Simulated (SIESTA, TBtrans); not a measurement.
# Green-function transport: 5 layers of MgO(001) between V(100) leads (relaxed at zero bias, lead layers held), part 2 of 3

Aim: how much does the transmission of 5 layers of MgO(001) between V(100) leads (relaxed at zero bias, lead layers held) hang on the level of theory, and what does each level cost? The current runs along the third cell vector; the first and last atoms are layers of the leads.

SIESTA 5.4.2 and TBtrans 5.4.2; PBE, numerical atomic orbitals (DZP), PseudoDojo norm-conserving files converted to PSML; other levels are named step by step (the session's first sound run).

So far. Step 2 (Relaxation with the leads held): The path lists 6 of the run's 7 geometries; the energy of the last one is missing from the table. From the first geometry to the last the energy changes by -0.319 eV. Step 3 (The electrode): SIESTA lists orbital radii in bohr. The longest on the lead's atoms, 7.34 bohr, is 3.88 Å, so two such orbitals overlap up to 7.77 Å; the nearest atoms of layers two apart are 10.68 Å apart.

## (4) The junction at zero bias, case PBE, DZP, periodic

This step: PBE, numerical atomic orbitals (DZP), PseudoDojo norm-conserving files converted to PSML; periodic run of the junction (SIESTA 5.4.2).

System of this step: 5 layers of MgO(001) between V(100) leads as built, then relaxed. The cell holds 27 atoms: 17 V, 5 O and 5 Mg. Its edges and angles: a = 2.990 Å, b = 2.990 Å, c = 36.700 Å, α = 90.0°, β = 90.0°, γ = 90.0°. Regions: left electrode layer, 6 atoms (6 V); scattering region, 15 atoms (5 V, 5 O and 5 Mg); right electrode layer, 6 atoms (6 V). The structure's axis is c.

The junction runs as a periodic cell, and its Hamiltonian is saved for the transmission.

DEV.fdf reads:

```
SystemLabel DEV
NumberOfAtoms 27
NumberOfSpecies 3
%block ChemicalSpeciesLabel
  1 23 V
  2 8 O
  3 12 Mg
%endblock ChemicalSpeciesLabel
LatticeConstant 1.0 Ang
%block LatticeVectors
  2.990000 0.000000 0.000000
  0.000000 2.990000 0.000000
  0.000000 0.000000 36.700000
%endblock LatticeVectors
AtomicCoordinatesFormat Ang
%block AtomicCoordinatesAndAtomicSpecies
  0.000000 0.000000 0.747500 1
  1.495000 1.495000 2.242500 1
  0.000000 0.000000 3.737500 1
  1.495000 1.495000 5.232500 1
  0.000000 0.000000 6.727500 1
  1.495000 1.495000 8.222500 1
  -0.000000 -0.000000 9.785963 1
  1.495000 1.495000 11.114038 1
  1.495000 1.495000 13.327620 2
  -0.000000 0.000000 13.294757 3
  0.000000 0.000000 15.467462 2
  1.495000 1.495000 15.476941 3
  1.495000 1.495000 17.602210 2
  0.000000 -0.000000 17.601662 3
  -0.000000 -0.000000 19.737633 2
  1.495000 1.495000 19.730736 3
  1.495000 1.495000 21.876189 2
  -0.000000 0.000000 21.912219 3
  1.495000 1.495000 24.082172 1
  0.000000 -0.000000 25.403747 1
  1.495000 1.495000 26.945805 1
  0.000000 0.000000 28.477500 1
  1.495000 1.495000 29.972500 1
  0.000000 0.000000 31.467500 1
  1.495000 1.495000 32.962500 1
  0.000000 0.000000 34.457500 1
  1.495000 1.495000 35.952500 1
%endblock AtomicCoordinatesAndAtomicSpecies
XC.Functional GGA
XC.Authors PBE
PAO.BasisSize DZP
PAO.EnergyShift 0.01 Ry
PAO.SplitNorm 0.15
Mesh.Cutoff 300 Ry
ElectronicTemperature 300 K
Spin non-polarized
MaxSCFIterations 200
SCF.MustConverge true
SCF.DM.Tolerance 0.0001
SCF.H.Tolerance 0.001 eV
SCF.Mixer.Method Pulay
SCF.Mixer.Weight 0.05
SCF.Mixer.History 10
WriteMullikenPop 1
%block kgrid.MonkhorstPack
  10 0 0 0.0
  0 10 0 0.0
  0 0 2 0.0
%endblock kgrid.MonkhorstPack
%block TS.Elecs
  Left
  Right
%endblock TS.Elecs
%block TS.Elec.Left
  HS ELEC.TSHS
  DM-init bulk
  chemical-potential Left
  semi-inf-direction -A3
  electrode-position 1
  bulk true
  Eta 0.0001 eV
  Out-of-core false
  tbt.Out-of-core false
%endblock TS.Elec.Left
%block TS.Elec.Right
  HS ELEC.TSHS
  DM-init bulk
  chemical-potential Right
  semi-inf-direction +A3
  electrode-position end -1
  bulk true
  Eta 0.0001 eV
  Out-of-core false
  tbt.Out-of-core false
%endblock TS.Elec.Right
%block TS.ChemPots
  Left
  Right
%endblock TS.ChemPots
%block TS.ChemPot.Left
  mu V/2
  contour.eq
    begin
      C-Left
      T-Left
    end
%endblock TS.ChemPot.Left
%block TS.Contour.C-Left
  part circle
  from -100.0 eV + V/2 to -10 kT + V/2
  points 40
  method g-legendre
%endblock TS.Contour.C-Left
%block TS.Contour.T-Left
  part tail
  from prev to inf
  points 10
  method g-fermi
%endblock TS.Contour.T-Left
%block TS.ChemPot.Right
  mu -V/2
  contour.eq
    begin
      C-Right
      T-Right
    end
%endblock TS.ChemPot.Right
%block TS.Contour.C-Right
  part circle
  from -100.0 eV - V/2 to -10 kT - V/2
  points 40
  method g-legendre
%endblock TS.Contour.C-Right
%block TS.Contour.T-Right
  part tail
  from prev to inf
  points 10
  method g-fermi
%endblock TS.Contour.T-Right
TS.Elecs.Neglect.Principal true
TS.Contours.Eq.Pole 2.5 eV
%block TS.Contours.nEq
  neq
%endblock TS.Contours.nEq
%block TS.Contour.nEq.neq
  part line
  from -|V|/2 - 5 kT to |V|/2 + 5 kT
  delta 0.02 eV
  method mid-rule
%endblock TS.Contour.nEq.neq
Diag.ParallelOverK true
SaveElectrostaticPotential true
DM.UseSaveDM true
SolutionMethod diagon
TS.HS.Save true
```

Command:

```bash
OMP_NUM_THREADS=1 mpirun -n 4 siesta DEV.fdf > periodic.scf0.out
```

What it wrote:

```text
[set-up: chosen lines alone; mixer, timer, moment and ruler lines and repeats of a warning are left out throughout]
                           *  WELCOME TO SIESTA  *
reinit: Reading from file DEV.fdf
reinit: System Label: DEV
Semicore shell(s) with  8 electrons included in the valence for V
Semicore shell(s) with  8 electrons included in the valence for Mg
# WARNING: This information might be incomplete!
siesta: System type = bulk
initatomlists: Number of atoms, orbitals, and projectors:     27   433   411
redata: Spin configuration                          = none
redata: Mesh Cutoff                                 =   300.0000 Ry
redata: Max. number of SCF Iter                     =      200
Total number of electrons:   301.000000
siesta: k-grid: Number of k-points = 116
Attempting to read DM from file... Failed...
InitMesh: MESH = 32 x 32 x 384 = 393216
InitMesh: Mesh cutoff (required, used) =   300.000   302.575 Ry
[...]
iscf     Eharris(eV)        E_KS(eV)     FreeEng(eV)     dDmax    Ef(eV) dHmax(eV)
   scf:    1   -43900.984630   -44338.107163   -44338.148536  1.346825 -5.152840 76.623404
   scf:    2      311.547954   -30230.756660   -30230.815460  1.861447 -3.685898**********
   scf:    3   -41750.022366   -44306.705018   -44306.756657  1.706386 -4.960892106.145674
   scf:    4   -44178.781001   -44340.749315   -44340.797343  0.224623 -5.042007 95.351566
   scf:    5   -44439.169098   -44438.797098   -44438.847330  0.118040 -5.066801 22.348826
   scf:    6   -44447.954747   -44451.271480   -44451.321192  0.140552 -5.109062 15.233229
   scf:    7   -44447.770637   -44452.019106   -44452.077307  0.086575 -5.210452 27.645681
   scf:    8   -44462.742416   -44459.239272   -44459.294106  0.064394 -5.325668 19.381972
   scf:    9   -44444.306658   -44461.925536   -44461.979900  0.206605 -5.570824 19.322082
   scf:   10   -44471.857147   -44469.293343   -44469.353512  0.085887 -5.617360  7.494399
   scf:   11   -44466.825784   -44469.176273   -44469.238039  0.042388 -5.608053  6.612714
   scf:   12   -44463.389583   -44468.584329   -44468.647493  0.093675 -5.628680 10.990048
   scf:   13   -44470.304192   -44470.262892   -44470.324896  0.028498 -5.576917  2.586590
   scf:   14   -44469.985198   -44470.229985   -44470.292332  0.010633 -5.564047  3.015791
   scf:   15   -44470.286703   -44470.329885   -44470.392087  0.006264 -5.555492  0.669250
   scf:   16   -44470.336621   -44470.335962   -44470.398275  0.002716 -5.556828  0.833601
   scf:   17   -44470.346614   -44470.343215   -44470.405459  0.004621 -5.556172  0.433123
   scf:   18   -44470.337027   -44470.344549   -44470.406834  0.004597 -5.556559  0.738543
   scf:   19   -44470.338051   -44470.348966   -44470.411446  0.004473 -5.562088  0.634883
   scf:   20   -44470.357526   -44470.355268   -44470.417763  0.008412 -5.563426  0.364623
   scf:   21   -44470.357635   -44470.356629   -44470.419066  0.001842 -5.562916  0.221397
   scf:   22   -44470.359771   -44470.358725   -44470.420977  0.002920 -5.559677  0.099822
   scf:   23   -44470.359364   -44470.359222   -44470.421410  0.001138 -5.559945  0.079219
   scf:   24   -44470.359478   -44470.359417   -44470.421556  0.001023 -5.559245  0.046702
   scf:   25   -44470.359498   -44470.359467   -44470.421612  0.000274 -5.559815  0.026582
   scf:   26   -44470.359566   -44470.359528   -44470.421663  0.000586 -5.560214  0.030534
   scf:   27   -44470.359351   -44470.359476   -44470.421627  0.000249 -5.560314  0.053130
   scf:   28   -44470.359613   -44470.359561   -44470.421697  0.000514 -5.560555  0.020602
   scf:   29   -44470.359559   -44470.359566   -44470.421703  0.000184 -5.560715  0.023228
   scf:   30   -44470.359579   -44470.359578   -44470.421714  0.000226 -5.560808  0.017997
   scf:   31   -44470.359593   -44470.359587   -44470.421719  0.000086 -5.560749  0.012240
   scf:   32   -44470.359617   -44470.359603   -44470.421726  0.000255 -5.560667  0.011540
   scf:   33   -44470.359606   -44470.359605   -44470.421728  0.000111 -5.560759  0.002634
   scf:   34   -44470.359612   -44470.359609   -44470.421729  0.000068 -5.560753  0.002033
   scf:   35   -44470.359612   -44470.359610   -44470.421730  0.000026 -5.560762  0.002575
   scf:   36   -44470.359612   -44470.359611   -44470.421730  0.000032 -5.560779  0.001720
   scf:   37   -44470.359614   -44470.359613   -44470.421730  0.000018 -5.560784  0.001216
   scf:   38   -44470.359613   -44470.359613   -44470.421730  0.000012 -5.560787  0.001398
   scf:   39   -44470.359613   -44470.359613   -44470.421730  0.000007 -5.560790  0.000988
SCF Convergence by DM+H criterion
max |DM_out - DM_in|         :     0.0000068377
max |H_out - H_in|      (eV) :     0.0009882482
SCF cycle converged after 39 iterations
[...]
siesta: E_KS(eV) =           -44470.3596
[...]
Max    0.316166    constrained
[...]
siesta: Final energy (eV):
siesta:  Band Struct. =  -10256.436548
siesta:       Kinetic =   20264.542311
siesta:       Hartree =   13513.218757
siesta:         Edftu =       0.000000
siesta:       Eso     =       0.000000
siesta:    Ext. field =       0.000000
siesta:         Exch. =   -6533.102816
siesta:         Corr. =    -423.775172
siesta:     Bulk bias =       0.000000
siesta:   Exch.-corr. =   -6956.877987
siesta:  Ion-electron =  -50147.939147
siesta:       Ion-ion =  -21143.303546
siesta:       Ekinion =       0.000000
siesta: D3 dispersion =       0.000000
siesta:         Total =  -44470.359613
siesta:         Fermi =      -5.560790
siesta: Atomic forces (eV/Ang):
siesta:      1    0.000000   -0.000000    0.065077
siesta:      2    0.000000   -0.000000   -0.077966
siesta:      3    0.000000   -0.000000   -0.042001
siesta:      4    0.000000    0.000000    0.196148
siesta:      5    0.000000    0.000000   -0.217946
siesta:      6   -0.000000    0.000000    0.316166
siesta:      7   -0.000000   -0.000000    0.160889
siesta:      8   -0.000000    0.000000   -0.261447
siesta:      9   -0.000000    0.000000   -0.035006
siesta:     10   -0.000000   -0.000000   -0.173933
siesta:     11   -0.000000   -0.000000   -0.037721
siesta:     12   -0.000000    0.000000   -0.060991
siesta:     13    0.000000   -0.000000    0.001703
siesta:     14    0.000000    0.000000   -0.074336
siesta:     15    0.000000   -0.000000    0.038775
siesta:     16    0.000000   -0.000000    0.048386
siesta:     17    0.000000   -0.000000    0.020480
siesta:     18   -0.000000    0.000000   -0.026216
siesta:     19    0.000000    0.000000    0.243471
siesta:     20   -0.000000    0.000000   -0.174332
siesta:     21   -0.000000   -0.000000   -0.044943
siesta:     22   -0.000000   -0.000000    0.085975
siesta:     23   -0.000000   -0.000000   -0.218721
siesta:     24   -0.000000   -0.000000   -0.000447
siesta:     25   -0.000000   -0.000000    0.091004
siesta:     26   -0.000000    0.000000   -0.054819
siesta:     27   -0.000000    0.000000   -0.004952
siesta: ----------------------------------------
siesta:    Tot   -0.000000   -0.000000   -0.237703
[...]
WARNING: BASIS_ENTHALPY and BASIS_HARRIS_ENTHALPY files are deprecated. They will be removed in future releases.
[...]
Mulliken Atomic Populations:
Atom #   charge [q] valence [e]  Species
     1     0.000467   12.999533  V
     2    -0.000380   13.000380  V
     3    -0.001417   13.001417  V
     4     0.002005   12.997995  V
     5     0.001707   12.998293  V
     6     0.005455   12.994545  V
     7    -0.022500   13.022500  V
     8     0.198326   12.801674  V
     9    -0.831526    6.831526  O
    10     0.664210    9.335790  Mg
    11    -0.905914    6.905914  O
    12     0.896358    9.103642  Mg
    13    -0.917517    6.917517  O
    14     0.904811    9.095189  Mg
    15    -0.905033    6.905033  O
    16     0.896351    9.103649  Mg
    17    -0.833313    6.833313  O
    18     0.662549    9.337451  Mg
    19     0.199443   12.800557  V
    20    -0.023016   13.023016  V
    21     0.005524   12.994476  V
    22     0.003467   12.996533  V
    23     0.002007   12.997993  V
    24    -0.003081   13.003081  V
    25     0.001274   12.998726  V
    26    -0.000710   13.000710  V
    27     0.000450   12.999550  V
--------------------
 Total    -0.000000
[...]
Job completed
Job completed
```

Elapsed: 6.8 min, on 4 MPI ranks of Arm Neoverse V1, shared host; peak memory 1.2 GiB.

Numbers from this step:

* free energy: -44470.4217 eV
* Fermi energy: -5.561 eV
* orbitals: 433
* lead step: 0.009290 eV

This run is periodic; the leads' self-energies come in only at the next step. Counted from each run's Fermi level, the end layer's on-site energies lie 0.0093 eV from those of the bulk electrode, a small step on average.

## (5) Transmission at zero bias, case PBE, DZP, periodic

This step: PBE, numerical atomic orbitals (DZP), PseudoDojo norm-conserving files converted to PSML; Hamiltonian of the periodic cell between leads' self-energies (TBtrans 5.4.2).

T(E) comes from the Green function of the saved Hamiltonian with both leads attached, energy by energy.

TBT.fdf reads:

```
TS.Voltage 0 eV
TBT.HS DEV.TSHS
%block TBT.k
  18 0 0 0.0
  0 18 0 0.0
  0 0 1 0.0
%endblock TBT.k
%block TBT.Contour.line
  from -1.02 eV to 1.02 eV
  delta 0.04 eV
  method mid-rule
%endblock TBT.Contour.line
TBT.T.Bulk true
TBT.DOS.Gf true
TBT.T.Eig 0
TBT.Elecs.Eta 0.0001 eV
%include DEV.fdf
```

Command:

```bash
OMP_NUM_THREADS=1 mpirun -n 4 tbtrans TBT.fdf > periodic.tbt0.out
```

What it wrote:

```text
[set-up: chosen lines alone; mixer, timer, moment and ruler lines and repeats of a warning are left out throughout]
                           *  WELCOME TO TBtrans  *
reinit: Reading from file TBT.fdf
reinit: System Label: DEV
tbt: Number of transport k-points = 164
tbt: Electronic temperature (reference)             =  300.0000 K
tbt: No applied bias
tbt:           >> Electrodes <<
tbt: >> Left
tbt:   Chemical shift                               =    0.000000 eV
tbt:   Electronic temperature                       =  300.000000 K
tbt:   Electrode self-energy imaginary Eta          =  0.1000E-03 eV
tbt: >> Right
tbt:   Chemical shift                               =    0.000000 eV
tbt:   Electronic temperature                       =  300.000000 K
tbt:   Electrode self-energy imaginary Eta          =  0.1000E-03 eV
ts:              >> TBtrans contour <<
 Left principal cell is perfect!
 Right principal cell is perfect!
Region (15): [A]-device
  [ 7 -- 21 ]
  [ 1 -- 6 ]
  [ 22 -- 27 ]
  [ 18 -- 21 ]
Region (3): [TRI] device region
tbt: [memory] sum of electrode and sparse: 11.849 MB
tbt: Estimated file size of DEV.TBT.nc: 13.922 MB
[...]
Currents (ensure entire Fermi function window):
Left -> Right, V [V] / I [A]:  0.00000     V /  0.00000     A
Left -> Right, V [V] / P [W]:  0.00000     V /  0.00000     W
```

Wall time 5.3 min (4 MPI ranks); peak memory 0.22 GiB.

This step gave:

- transmission at the Fermi level: 6.58e-6
- open channels of the lead: 2.537
- conductance: 1.20e-5 G₀
- conductance per area: 1.04e10 S/m²

One spin. The transmission by energy, zero at the Fermi level:

energy (eV), log10 transmission and a bar from the least value:
```
   -1.000       -5.0 ##
   -0.920       -5.0 ##
   -0.880       -5.1 #
   -0.800       -5.0 ##
   -0.720       -5.3 
   -0.640       -5.2 
   -0.600       -5.2 #
   -0.520       -5.1 #
   -0.440       -5.0 ##
   -0.360       -4.7 #####
   -0.320       -4.8 ####
   -0.240       -4.9 ###
   -0.160       -5.0 ##
   -0.120       -5.2 #
   -0.040       -5.2 
    0.000       -5.2 #
    0.040       -4.6 #####
    0.120       -4.9 ###
    0.160       -4.8 ####
    0.240       -1.6 ##############################
    0.320       -3.2 #################
    0.360       -3.3 #################
    0.440       -5.0 ##
    0.520       -5.0 ###
    0.600       -4.4 #######
    0.640       -4.1 ##########
    0.720       -3.4 ################
    0.800       -2.3 #########################
    0.880       -1.9 ############################
    0.920       -2.0 ###########################
    1.000       -2.2 #########################
```

At the mean Fermi level; k in fractions of b1, b2. Transmission by k, the first 40 of 164 rows:

| k1 | k2 | weight | t |
| --- | --- | --- | --- |
| -0.4444 | 0 | 0.006173 | 8.51e-6 |
| -0.3889 | 0 | 0.006173 | 5.23e-6 |
| -0.3333 | 0 | 0.006173 | 2.53e-6 |
| -0.2778 | 0 | 0.006173 | 2.12e-6 |
| -0.2222 | 0 | 0.006173 | 7.41e-6 |
| -0.1667 | 0 | 0.006173 | 8.75e-5 |
| -0.1111 | 0 | 0.006173 | 2.67e-5 |
| -0.05556 | 0 | 0.006173 | 4.53e-7 |
| 0 | 0 | 0.003086 | 2.72e-13 |
| 0.5 | 0 | 0.003086 | 7.01e-6 |
| -0.4444 | 0.05556 | 0.006173 | 5.76e-6 |
| -0.3889 | 0.05556 | 0.006173 | 7.31e-6 |
| -0.3333 | 0.05556 | 0.006173 | 6.25e-6 |
| -0.2778 | 0.05556 | 0.006173 | 4.51e-6 |
| -0.2222 | 0.05556 | 0.006173 | 5.17e-6 |
| -0.1667 | 0.05556 | 0.006173 | 3.18e-5 |
| -0.1111 | 0.05556 | 0.006173 | 2.39e-5 |
| -0.05556 | 0.05556 | 0.006173 | 3.01e-9 |
| 0 | 0.05556 | 0.006173 | 4.53e-7 |
| 0.05556 | 0.05556 | 0.006173 | 3.01e-9 |
| 0.1111 | 0.05556 | 0.006173 | 2.39e-5 |
| 0.1667 | 0.05556 | 0.006173 | 3.18e-5 |
| 0.2222 | 0.05556 | 0.006173 | 5.17e-6 |
| 0.2778 | 0.05556 | 0.006173 | 4.51e-6 |
| 0.3333 | 0.05556 | 0.006173 | 6.25e-6 |
| 0.3889 | 0.05556 | 0.006173 | 7.31e-6 |
| 0.4444 | 0.05556 | 0.006173 | 5.76e-6 |
| 0.5 | 0.05556 | 0.006173 | 7.84e-6 |
| -0.4444 | 0.1111 | 0.006173 | 3.16e-6 |
| -0.3889 | 0.1111 | 0.006173 | 7.37e-6 |
| -0.3333 | 0.1111 | 0.006173 | 3.19e-6 |
| -0.2778 | 0.1111 | 0.006173 | 1.04e-6 |
| -0.2222 | 0.1111 | 0.006173 | 2.62e-6 |
| -0.1667 | 0.1111 | 0.006173 | 6.37e-6 |
| -0.1111 | 0.1111 | 0.006173 | 1.79e-5 |
| -0.05556 | 0.1111 | 0.006173 | 2.39e-5 |
| 0 | 0.1111 | 0.006173 | 2.67e-5 |
| 0.05556 | 0.1111 | 0.006173 | 2.39e-5 |
| 0.1111 | 0.1111 | 0.006173 | 1.79e-5 |
| 0.1667 | 0.1111 | 0.006173 | 6.37e-6 |

Mulliken DOS an atom, one spin over height of the atomic layer and energy from the Fermi level.

log10 of the mean of each cell in states/eV. Values, 12 rows by 10 columns:
```
-0.6 -0.6 -2.0 -2.2 -2.4 -2.2 -2.1 -0.6 -1.1 -0.2
-0.7 -0.5 -2.1 -2.4 -2.7 -2.5 -2.2 -0.4 -1.1 -0.2
-0.5 -0.3 -2.1 -3.1 -4.1 -3.2 -2.1 -0.3 -1.0 -0.1
-0.2  0.1 -1.5 -2.8 -4.8 -2.9 -1.6  0.1 -0.5 -0.1
-0.2  0.2 -1.4 -2.6 -3.8 -2.7 -1.4  0.1 -0.4  0.0
-0.1 -0.3 -1.7 -3.0 -3.9 -3.1 -1.7 -0.3 -0.4  0.0
 0.1 -0.2 -1.6 -2.9 -3.9 -3.0 -1.6 -0.3 -0.2  0.1
 0.1 -0.1 -1.4 -2.7 -3.7 -2.8 -1.4 -0.1 -0.1  0.2
 0.1 -0.1 -1.6 -2.9 -3.8 -2.9 -1.5 -0.2 -0.1  0.2
 0.2 -0.2 -1.7 -3.2 -3.9 -3.1 -1.6 -0.2 -0.1  0.3
 0.2 -0.1 -1.7 -3.1 -3.8 -3.2 -1.6 -0.2 -0.1  0.4
 0.0 -0.1 -1.7 -3.3 -3.7 -3.2 -1.6 -0.1  0.0  0.1
```
Columns: height of the atomic layer (Å) from 9.79 to 26.9 (not evenly spaced); rows upwards: energy from the Fermi level (eV) from -1 to 1.

One spin. Table of open channels of the lead by energy, zero at the Fermi level:

| energy (eV) | open channels of the lead |
| --- | --- |
| -1.000 | 1.92 |
| -0.920 | 2.00 |
| -0.880 | 2.02 |
| -0.800 | 2.13 |
| -0.720 | 2.22 |
| -0.640 | 2.31 |
| -0.600 | 2.10 |
| -0.520 | 2.30 |
| -0.440 | 2.18 |
| -0.360 | 2.50 |
| -0.320 | 2.57 |
| -0.240 | 2.85 |
| -0.160 | 2.84 |
| -0.120 | 2.77 |
| -0.040 | 2.62 |
| 0.000 | 2.54 |
| 0.040 | 2.39 |
| 0.120 | 2.23 |
| 0.160 | 2.18 |
| 0.240 | 1.98 |
| 0.320 | 1.71 |
| 0.360 | 1.50 |
| 0.440 | 1.23 |
| 0.520 | 1.20 |
| 0.600 | 1.17 |
| 0.640 | 1.09 |
| 0.720 | 1.05 |
| 0.800 | 1.08 |
| 0.880 | 1.07 |
| 0.920 | 1.07 |
| 1.000 | 1.01 |

One spin; device region. The density of states, device by energy, zero at the Fermi level; read off at these points:

energy (eV), density of states, device (states/eV) and a bar from the least value:
```
   -1.000       4.81 #############
   -0.960       4.35 ############
   -0.880       5.05 ##############
   -0.840       5.58 ################
   -0.800       8.96 ##############################
   -0.720       5.01 ##############
   -0.680       5.15 ###############
   -0.640       5.58 ################
   -0.560       5.63 #################
   -0.520       6.53 ####################
   -0.440       5.08 ##############
   -0.400       5.16 ###############
   -0.360       4.79 #############
   -0.320       7.17 #######################
   -0.280       5.20 ###############
   -0.240       5.24 ###############
   -0.200       4.82 #############
   -0.120       5.01 ##############
   -0.080       4.06 ##########
   -0.040       4.22 ###########
    0.000       3.52 ########
    0.040       3.49 ########
    0.080       3.37 ########
    0.120       3.27 #######
    0.200       3.08 ######
    0.240       7.18 #######################
    0.280       5.16 ###############
    0.360       5.96 ##################
    0.400       6.60 #####################
    0.440       3.33 #######
    0.520       2.23 ###
    0.560       2.30 ###
    0.640       1.89 ##
    0.680       1.76 #
    0.720       1.62 #
    0.800       1.70 #
    0.840       1.70 #
    0.880       1.61 #
    0.960       1.59 #
    1.000       1.46
```

The conductance is 1.2e-5 G0. That is a thermal mean; T at the Fermi level itself gives 6.6e-6 G0, and T(E) is not smooth near it. The layers next to the electrodes carry up to 2.6 times the density of states of their neighbours, as a mean over the energy window, which a clean join to the bulk electrodes would not give, so these densities of states aren't the junction's own. In two junctions of this kind that were run again with their own Hamiltonian in the electrode layers, the excess vanished and the conductance moved by 4 and 5 % (one of them with a smaller broadening too); single k-points can move more. By hand: With G0 = 2e²/h = 77.48 µS, G = 1.2e-5 × 77.48 µS = 9.3e-4 µS, a resistance of 1.07 GΩ a cell. Per area that is a resistance of 96.1 Ω µm². The largest transmission lies at k = (-0.17, 0.00), 8.8e-5.

[end of part 2 of 3]

[Logs are printed without paths, hosts, clocks, repeated set-up lines and the standing remarks that a program may print on its own settings, such as how far it seeks lower states.]

[Hosts, paths, dates, database ids (printed as entryN), source tags and the programs' standing remarks are cut or masked in the printed files.]

[The hand estimate by Mott's formula is printed only where it lies within 25 % of the full integral.]
